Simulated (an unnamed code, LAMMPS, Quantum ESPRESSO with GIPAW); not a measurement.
# Si3Al6Na6F6O15: from melt to NMR spectrum, part 3 of 3

LAMMPS, the unnamed code and Quantum ESPRESSO with GIPAW; PBEsol.

So far. Step 3 (Electric field gradients): ELF in the ac plane at fractional y = 0.753, with atoms of Al and Na and F and O within 0.2 Å of it. It is the smooth field of the valence electrons, not physical close to the nuclei.

**5. Magnetic response**

Level of this step: DFT, PBEsol, plane-wave PAW (pslibrary 1.0.0 recipes), scalar-relativistic, GIPAW shieldings (Quantum ESPRESSO with GIPAW).

A weak, long-wave magnetic field induces currents, and the field that they make at each nucleus is its shielding.

Contents of nmr.in:

```
&inputgipaw
  job = 'nmr'
  prefix = 'x'
  tmp_dir = './tmp/'
  restart_mode = 'from_scratch'
  verbosity = 'low'
  q_gipaw = 0.01
  spline_ps = .true.
  conv_threshold = 1.0d-12
  use_nmr_macroscopic_shape = .false.
  pawproj(1) = .true.
  pawproj(2) = .true.
  pawproj(3) = .true.
  pawproj(4) = .true.
  pawproj(5) = .true.
/
```

Launch:

```sh
mpirun -np 8 gipaw.x -in nmr.in > nmr.out
```

Output:

```text
[banner, memory and clock lines left out]
[a note of our patched build left out]

     Parallelizing q-star over 1 images

     IMPORTANT: XC functional enforced from input :
     Exchange-correlation= PBESOL
                           (   1   4  10   8   0   0   0)
     Any further DFT definition will be discarded
     Please, verify this is what you really want

[...]
alpha_pv=     97.5640 eV

     spline_ps is .false., expect some extrapolation errors

     q-space interpolation up to    84.00 Rydberg

     GIPAW job: nmr
     NMR macroscopic correction: no
[...]
Computing the magnetic susceptibility     isolve=0    ethr=  0.1000E-11
     Starting from scratch
     k-point #    1 of     1      pool #  1

     End of magnetic susceptibility calculation

     f-sum rule (1st term):
          -184.9364          0.2151          0.1762
             0.2133       -184.8650          0.0853
             0.1772          0.0888       -184.9261

     f-sum rule (2nd term):
            -7.0540         -0.0047          0.0035
            -0.0053         -7.0566          0.0010
             0.0034          0.0008         -7.0539

     f-sum rule (should be  -191.9088):
          -191.9903          0.2104          0.1797
             0.2080       -191.9216          0.0863
             0.1806          0.0896       -191.9800

[... susceptibilities left out ...]
     Contributions to the NMR chemical shifts: -------------------------------

     Macroscopic shape contribution in ppm:                    0.00
             0.0000          0.0000          0.0000
             0.0000          0.0000          0.0000
             0.0000          0.0000          0.0000

     Core contribution in ppm:

     Atom  1  Si  pos: (  0.423896  0.809138  0.903529)  core sigma:         836.91
     Atom  2  Si  pos: (  0.320506  0.222583  0.349410)  core sigma:         836.91
     Atom  3  Si  pos: (  0.811565  0.428538  0.074700)  core sigma:         836.91
     Atom  4  Al  pos: (  0.651854  0.307623  0.732586)  core sigma:         765.91
     Atom  5  Al  pos: (  0.287260  0.144756  0.744945)  core sigma:         765.91
     Atom  6  Al  pos: (  0.575033  0.489010  0.389988)  core sigma:         765.91
     Atom  7  Al  pos: (  0.040097  0.144029  0.041150)  core sigma:         765.91
     Atom  8  Al  pos: (  0.083841  0.754298  0.109975)  core sigma:         765.91
     Atom  9  Al  pos: (  0.678562  0.064053  0.188857)  core sigma:         765.91
     Atom 10  Na  pos: (  0.541680  0.957664  0.512673)  core sigma:         376.66
     Atom 11  Na  pos: ( -0.027538  0.946287  0.503600)  core sigma:         376.66
     Atom 12  Na  pos: (  0.262362  0.676121  0.534726)  core sigma:         376.66
     Atom 13  Na  pos: (  0.987149  0.393766  0.664343)  core sigma:         376.66
     Atom 14  Na  pos: (  0.807568  0.722320  0.839943)  core sigma:         376.66
     Atom 15  Na  pos: (  0.350011  0.445771  0.039845)  core sigma:         376.66
     Atom 16  F   pos: (  0.519120  0.660722  0.792652)  core sigma:         305.83
     Atom 17  F   pos: (  0.761883  0.949044  0.320633)  core sigma:         305.83
     Atom 18  F   pos: (  0.742398  0.103942  0.711327)  core sigma:         305.83
     Atom 19  F   pos: (  0.009327  0.697655  0.645991)  core sigma:         305.83
     Atom 20  F   pos: (  0.131064  0.798146  0.318239)  core sigma:         305.83
     Atom 21  F   pos: (  0.534274  0.698619  0.441981)  core sigma:         305.83
     Atom 22  O   pos: (  0.836271  0.218176  0.115496)  core sigma:         270.50
     Atom 23  O   pos: (  0.242197  0.138931  0.522928)  core sigma:         270.50
     Atom 24  O   pos: (  0.358027  0.424877  0.382439)  core sigma:         270.50
     Atom 25  O   pos: (  0.703921  0.398225  0.539831)  core sigma:         270.50
     Atom 26  O   pos: (  0.444950  0.287371  0.797329)  core sigma:         270.50
[...]
Atom 12  Na  pos: (  0.262362  0.676121  0.534726)  Total sigma:         543.10
[...]
Na     12    anisotropy:     34.38    eta:    0.0513
[...]
Atom 13  Na  pos: (  0.987149  0.393766  0.664343)  Total sigma:         544.81
[...]
Na     13    anisotropy:    -22.61    eta:    0.8321
[...]
Atom 14  Na  pos: (  0.807568  0.722320  0.839943)  Total sigma:         538.50
[...]
Na     14    anisotropy:    -16.21    eta:    0.0502
[...]
Atom 15  Na  pos: (  0.350011  0.445771  0.039845)  Total sigma:         544.31
[...]
Na     15    anisotropy:    -24.78    eta:    0.8096
[...]
Atom 16  F   pos: (  0.519120  0.660722  0.792652)  Total sigma:         272.19
[...]
F      16    anisotropy:     93.76    eta:    0.2314
[...]
Atom 17  F   pos: (  0.761883  0.949044  0.320633)  Total sigma:         328.40
[...]
F      17    anisotropy:     52.82    eta:    0.9886
[...]
Atom 18  F   pos: (  0.742398  0.103942  0.711327)  Total sigma:         325.22
[...]
F      18    anisotropy:     47.13    eta:    0.2391
[...]
Atom 19  F   pos: (  0.009327  0.697655  0.645991)  Total sigma:         389.13
[...]
F      19    anisotropy:    -44.43    eta:    0.5316
[...]
Atom 20  F   pos: (  0.131064  0.798146  0.318239)  Total sigma:         340.34
[...]
F      20    anisotropy:     62.00    eta:    0.2982
[...]
Atom 21  F   pos: (  0.534274  0.698619  0.441981)  Total sigma:         338.26
[...]
F      21    anisotropy:     60.12    eta:    0.2277
[...]
Atom 22  O   pos: (  0.836271  0.218176  0.115496)  Total sigma:         202.31
[...]
O      22    anisotropy:     52.45    eta:    0.7358
[...]
Atom 23  O   pos: (  0.242197  0.138931  0.522928)  Total sigma:         206.26
[...]
O      23    anisotropy:     69.40    eta:    0.2153
[...]
Atom 24  O   pos: (  0.358027  0.424877  0.382439)  Total sigma:         207.01
[...]
O      24    anisotropy:     45.35    eta:    0.2284
[...]
Atom 25  O   pos: (  0.703921  0.398225  0.539831)  Total sigma:         240.30
[...]
O      25    anisotropy:     61.42    eta:    0.2632
[...]
Atom 26  O   pos: (  0.444950  0.287371  0.797329)  Total sigma:         231.09
[...]
O      26    anisotropy:     49.68    eta:    0.1971
[...]
Atom 27  O   pos: (  0.196377  0.203870  0.187506)  Total sigma:         214.24
[...]
O      27    anisotropy:     72.16    eta:    0.1765
[...]
Atom 28  O   pos: (  0.284891  0.734556  0.012934)  Total sigma:         221.38
[...]
O      28    anisotropy:     66.23    eta:    0.5129
[...]
Atom 29  O   pos: (  0.364590 -0.064522  0.782255)  Total sigma:         205.23
[...]
O      29    anisotropy:     70.92    eta:    0.3778
[...]
Atom 30  O   pos: (  0.505983  0.138662  0.306774)  Total sigma:         201.40
[...]
O      30    anisotropy:     61.79    eta:    0.0066
[...]
Atom 31  O   pos: (  0.780395  0.417017  0.878744)  Total sigma:         206.92
[...]
O      31    anisotropy:     60.88    eta:    0.1085
[...]
Atom 32  O   pos: ( -0.015175  0.554729  0.108186)  Total sigma:         226.72
[...]
O      32    anisotropy:     56.13    eta:    0.3649
[...]
Atom 33  O   pos: (  0.574902  0.925935 -0.004741)  Total sigma:         223.75
[...]
O      33    anisotropy:     60.16    eta:    0.2250
[...]
Atom 34  O   pos: ( -0.034516  0.916024  0.021166)  Total sigma:         229.49
[...]
O      34    anisotropy:     62.08    eta:    0.5093
[...]
Atom 35  O   pos: (  0.646338  0.486917  0.180015)  Total sigma:         207.17
[...]
O      35    anisotropy:     75.14    eta:    0.3263
[...]
Atom 36  O   pos: (  0.099988  0.194585  0.848065)  Total sigma:         223.18
[...]
O      36    anisotropy:     59.09    eta:    0.7907
[...]
```

This build of gipaw.x prints that it isn't audited and that its numbers are no references by themselves.

The f-sum rule, a check on cutoff and mesh, is missed by at most 0.081 electrons on its diagonal, or 0.002 an atom. Its off-diagonal terms don't vanish on a single k-point.

**6. NMR parameters atom by atom**

To read the numbers as a spectroscopist would, each atom is sorted by its first and second neighbours.

The shieldings hold no macroscopic shape term. Neighbours count within bond cut-offs, each next neighbour once, also across a shared edge; Qn counts bridges to any network cation, and angles are those at anions between two network cations; modifiers count anions within a fixed reach (Li 2.6, Na and Ca 3.0, Sr 3.2, Ba 3.4, K 3.45 Å to O), and bonds to H stay out of an anion's mean; (×n) marks like atoms. Qn is a tetrahedron with n bridging anions; a number in brackets is a coordination number. C_Q is for 27Al, 23Na and 17O.

```tsv
atom	surroundings	further	mean bond (Å)	bridge angle (°)	σ_iso (ppm)	span (ppm)	C_Q (MHz)	η_Q
Si1	Q3	FO3; next 3 Al	1.620	144	407.8	80.5	-	-
Si2	Q4	O4; next 4 Al	1.634	145	405.6	37.0	-	-
Si3	Q4	O4; next 5 Al (an anion bridges three)	1.636	140	403.6	66.4	-	-
Al4	Al[4]	FO3; next 2 Al, 1 Si	1.742	132	474.6	84.7	10.97	0.99
Al5	Al[4]	O4; next 2 Al, 2 Si	1.756	133	473.0	62.5	-7.11	0.92
Al6	Al[4]	FO3; next 1 Al, 2 Si	1.744	128	484.7	76.9	-9.96	0.92
Al7	Al[4]	O4; next 3 Al, 2 Si (an anion bridges three)	1.771	139	480.8	71.7	10.18	0.82
Al8	Al[4]	FO3; next 1 Al, 2 Si	1.742	138	490.1	48.7	-6.29	0.88
Al9	Al[4]	FO3; next 1 Al, 3 Si (an anion bridges three)	1.760	155	502.5	29.9	7.29	0.66
Na10	Na[6]	F3O3	2.382	-	529.5	24.2	2.26	0.46
Na11	Na[5]	F4O	2.382	-	550.0	18.5	-1.13	0.78
Na12	Na[6]	F4O2	2.439	-	543.1	35.0	-4.38	0.53
Na13	Na[4]	FO3	2.370	-	544.8	28.9	-3.41	0.21
Na14	Na[5]	F2O3	2.371	-	538.5	16.5	4.45	0.13
Na15	Na[5]	O5	2.501	-	544.3	31.5	2.18	0.96
F16	non-bridging Si-F	near 2 Na	1.642	-	272.2	-	-	-
F17	non-bridging Al-F	near 2 Na	1.720	-	328.4	-	-	-
F18	non-bridging Al-F	near 2 Na	1.765	-	325.2	-	-	-
F19	free F	near 4 Na	2.220	-	389.1	-	-	-
F20	non-bridging Al-F	near 2 Na	1.718	-	340.3	-	-	-
F21	non-bridging Al-F	near 2 Na	1.732	-	338.3	-	-	-
O22	O on 3 (AlAlSi)	-	1.797	-	202.3	-	4.35	0.60
O23	bridging Al-O-Si	near 2 Na	1.712	137	206.3	-	-3.85	0.30
O24	bridging Al-O-Si	near 2 Na	1.713	117	207.0	-	-2.98	0.49
O25	bridging Al-O-Al	near 1 Na	1.721	130	240.3	-	-2.11	1.00
O26	bridging Al-O-Al	near 1 Na	1.721	132	231.1	-	-1.83	0.89
O27	bridging Al-O-Si	near 1 Na	1.683	166	214.2	-	-4.42	0.16
O28	bridging Al-O-Si	near 1 Na	1.687	141	221.4	-	-4.23	0.42
O29	bridging Al-O-Si	near 2 Na	1.701	140	205.2	-	-3.85	0.53
O30	bridging Al-O-Si	near 1 Na	1.694	160	201.4	-	-4.50	0.23
O31	bridging Al-O-Si	near 2 Na	1.690	135	206.9	-	-3.60	0.44
O32	bridging Al-O-Si	-	1.685	146	226.7	-	-4.45	0.33
O33	bridging Al-O-Si	near 1 Na	1.674	151	223.7	-	-4.65	0.22
O34	bridging Al-O-Al	near 1 Na	1.730	128	229.5	-	-2.37	0.68
O35	bridging Al-O-Si	near 1 Na	1.679	139	207.2	-	-3.71	0.34
O36	bridging Al-O-Al	near 1 Na	1.735	123	223.2	-	-1.94	0.86
```

Gathered by surroundings (P_Q = |C_Q| (1 + η²/3)^½):

```tsv
nucleus	surroundings	atoms	scale	mean (ppm)	range (ppm)	mean P_Q (MHz)
29Si	Q4	2	σ_iso	404.6	403.6 to 405.6	-
29Si	Q3	1	σ_iso	407.8	-	-
27Al	Al[4]	6	σ_iso	484.3	473.0 to 502.5	9.68
19F	non-bridging Si-F	1	σ_iso	272.2	-	-
19F	non-bridging Al-F	4	σ_iso	333.1	325.2 to 340.3	-
19F	free F	1	σ_iso	389.1	-	-
23Na	Na[6]	2	σ_iso	536.3	529.5 to 543.1	3.46
23Na	Na[5]	3	σ_iso	544.3	538.5 to 550.0	2.73
23Na	Na[4]	1	σ_iso	544.8	-	3.43
17O	O on 3 (AlAlSi)	1	σ_iso	202.3	-	4.60
17O	bridging Al-O-Si	10	σ_iso	212.0	201.4 to 226.7	4.11
17O	bridging Al-O-Al	4	σ_iso	231.0	223.2 to 240.3	2.30
```

**7. Summary of results**

```
non-bridging anions per network cation : 0.56
29Si in Q4                             : 2 atoms, mean σ_iso 404.6 ppm
29Si in Q3                             : 1 atom, mean σ_iso 407.8 ppm
27Al, Al with 4 neighbours             : 6 atoms, mean σ_iso 484.3 ppm, mean P_Q 9.68 MHz
19F, non-bridging Si-F                 : 1 atom, mean σ_iso 272.2 ppm
19F, non-bridging Al-F                 : 4 atoms, mean σ_iso 333.1 ppm
19F, free F                            : 1 atom, mean σ_iso 389.1 ppm
23Na, Na with 6 neighbours             : 2 atoms, mean σ_iso 536.3 ppm, mean P_Q 3.46 MHz
23Na, Na with 5 neighbours             : 3 atoms, mean σ_iso 544.3 ppm, mean P_Q 2.73 MHz
23Na, Na with 4 neighbours             : 1 atom, mean σ_iso 544.8 ppm, mean P_Q 3.43 MHz
17O, O on 3 (AlAlSi)                   : 1 atom, mean σ_iso 202.3 ppm, mean P_Q 4.60 MHz
17O, bridging Al-O-Si                  : 10 atoms, mean σ_iso 212.0 ppm, mean P_Q 4.11 MHz
17O, bridging Al-O-Al                  : 4 atoms, mean σ_iso 231.0 ppm, mean P_Q 2.30 MHz
```

What this shows: The 36 atoms fall into 12 classes of surroundings; 29Si covers σ_iso 403.6 to 407.8 ppm over Q4 and Q3. The mean 29Si shift (read from the shieldings) (their first shells also differ in F and O) doesn't fall clearly at every step from Q3 to Q4 here (+3.1 ppm per bridge), as the usual order would have it. The 23Na classes overlap, and bond length explains only part of their spread (correlation with the shift (read from the shieldings) -0.22 over 6 atoms). Over the 6 sites of class Al[4], σ_iso rises with the mean bridging angle, by 0.94 ppm for each degree (correlation +0.81; few points, so a rough guide). The cell grew by 5.2 % in volume. The shares of structural units belong to this one small cell, cooled at 50 K/ps, and are not those of a real glass; strain and the lack of motion tend to raise C_Q of tetrahedral and modifier sites. In tests on four oxide crystals this set-up gave field gradients 2 to 6 % above those of a second PAW code at oxygen, and 10 % below at Al in corundum. The response used a single k-point, (¼, ¼, ¼). In tests on three oxide cells of about 25 atoms that left errors of 1 to 3.5 ppm on Si and Al, under 1 ppm on B, Li and H and 5 to 12 ppm on O (r.m.s., against a shifted 2×2×2 mesh); other nuclei were not tested. Spans missed by up to 10 ppm on Si and Al and by tens of ppm on O, so none are given for anions.

[Banner, clock, file and message-heading lines were taken out of the pw.x and gipaw.x logs.]

[Logs are printed without paths, hosts, clocks, repeated set-up lines and the standing remarks that a program may print on its own settings, such as how far it seeks lower states.]

[Hosts, paths, dates, database ids (printed as entryN), source tags and the programs' standing remarks are cut or masked in the printed files.]

[Where a shifted k mesh is named, it is that of the shielding runs; field gradients and relaxations by the unnamed code can have run on the unshifted mesh.]

[This study's Quantum ESPRESSO runs used a patched development version (8.0dev).]
